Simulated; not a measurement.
**A faulty run on wurtzite SiC, size series (72 atoms)**

Program: an electronic-structure code. The cell: 36 Si and 36 C.

Input file input.yaml:

```yaml
crystal:
  lattice:
    - [9.228, 0.0, 0.0]
    - [-4.614, 7.99168, 0.0]
    - [0.0, 0.0, 10.096]
  atoms:
    - { symbol: Si, position: [0.012, 0.0042, 0.00204] }
    - { symbol: C, position: [0.10497, 0.22815, 0.06488] }
    - { symbol: Si, position: [0.10923, 0.22773, 0.25402] }
    - { symbol: C, position: [0.00668, 0.00912, 0.30757] }
    - { symbol: Si, position: [0.00132, 0.00575, 0.49234] }
    - { symbol: C, position: [0.12199, 0.22921, 0.56027] }
    - { symbol: Si, position: [0.12828, 0.2479, 0.75154] }
    - { symbol: C, position: [0.00224, 0.00475, 0.81427] }
    - { symbol: Si, position: [0.01791, 0.33782, 0.01031] }
    - { symbol: C, position: [0.1237, 0.54367, 0.06461] }
    - { symbol: Si, position: [0.11029, 0.54722, 0.25338] }
    - { symbol: C, position: [0.00122, 0.33072, 0.31816] }
    - { symbol: Si, position: [0.00326, 0.34869, 0.50632] }
    - { symbol: C, position: [0.10084, 0.55713, 0.55802] }
    - { symbol: Si, position: [0.09578, 0.54937, 0.75984] }
    - { symbol: C, position: [0.00753, 0.34749, 0.82131] }
    - { symbol: Si, position: [0.994, 0.68191, 7.0e-05] }
    - { symbol: C, position: [0.0763, 0.86792, 0.06232] }
    [... 48 atom lines left out ...]
    - { symbol: Si, position: [0.77878, 0.89204, 0.24213] }
    - { symbol: C, position: [0.67658, 0.67135, 0.31052] }
    - { symbol: Si, position: [0.65308, 0.64413, 0.51422] }
    - { symbol: C, position: [0.76855, 0.88468, 0.56823] }
    - { symbol: Si, position: [0.77095, 0.87085, 0.7613] }
    - { symbol: C, position: [0.66739, 0.66092, 0.82235] }
kpoints:
  mp_grid: { grid: [1, 1, 1] }
hamiltonian:
  xc: pbe
scf:
  occupations: { method: fixed }
  eigensolver:
    kind:
      support_functions: { accuracy: low, density_matrix: { truncated: {} } }
  max_iter: 75
output:
  forces: true
  eigenvalues: true
  populations: true
```

Command:

```sh
dft run input.yaml --threads 4 --pin off --max-ram 8192MiB --backend cpu --events-out ev --progress --plain --runs-dir out
```

The log of the run:

```text
Error: 2 input errors — fix all and re-run
  1. scf.eigensolver.kind.support_functions.density_matrix.truncated with output.eigenvalues: true / output.band_residual_tolerance — output.eigenvalues: true solves for levels over bands that are not computed with a truncated density matrix; leave output.eigenvalues out, or use density_matrix: full
  2. scf.eigensolver.kind.support_functions.density_matrix.truncated with output.populations / output.dos.projected / output.hubbard — populations and occupation matrices are of bands that are not computed with a truncated density matrix; use density_matrix: full
```

It took 0.02 s on 4 threads of Arm Neoverse V2, shared host; peak memory 0.032 GiB.

**Question.** What is wrong with this input, and how is it mended?

Levels asked of a truncated density matrix: support_functions.accuracy = "low" and support_functions.density_matrix.truncated = {}.

The fix is to ask for no levels or populations, or keep the full density matrix.

The program refused it before any cycle.

[Logs are printed without paths, hosts, clocks, repeated set-up lines and the standing remarks that a program may print on its own settings, such as how far it seeks lower states.]

[Hosts, paths, dates, database ids (printed as entryN), source tags and the programs' standing remarks are cut or masked in the printed files.]
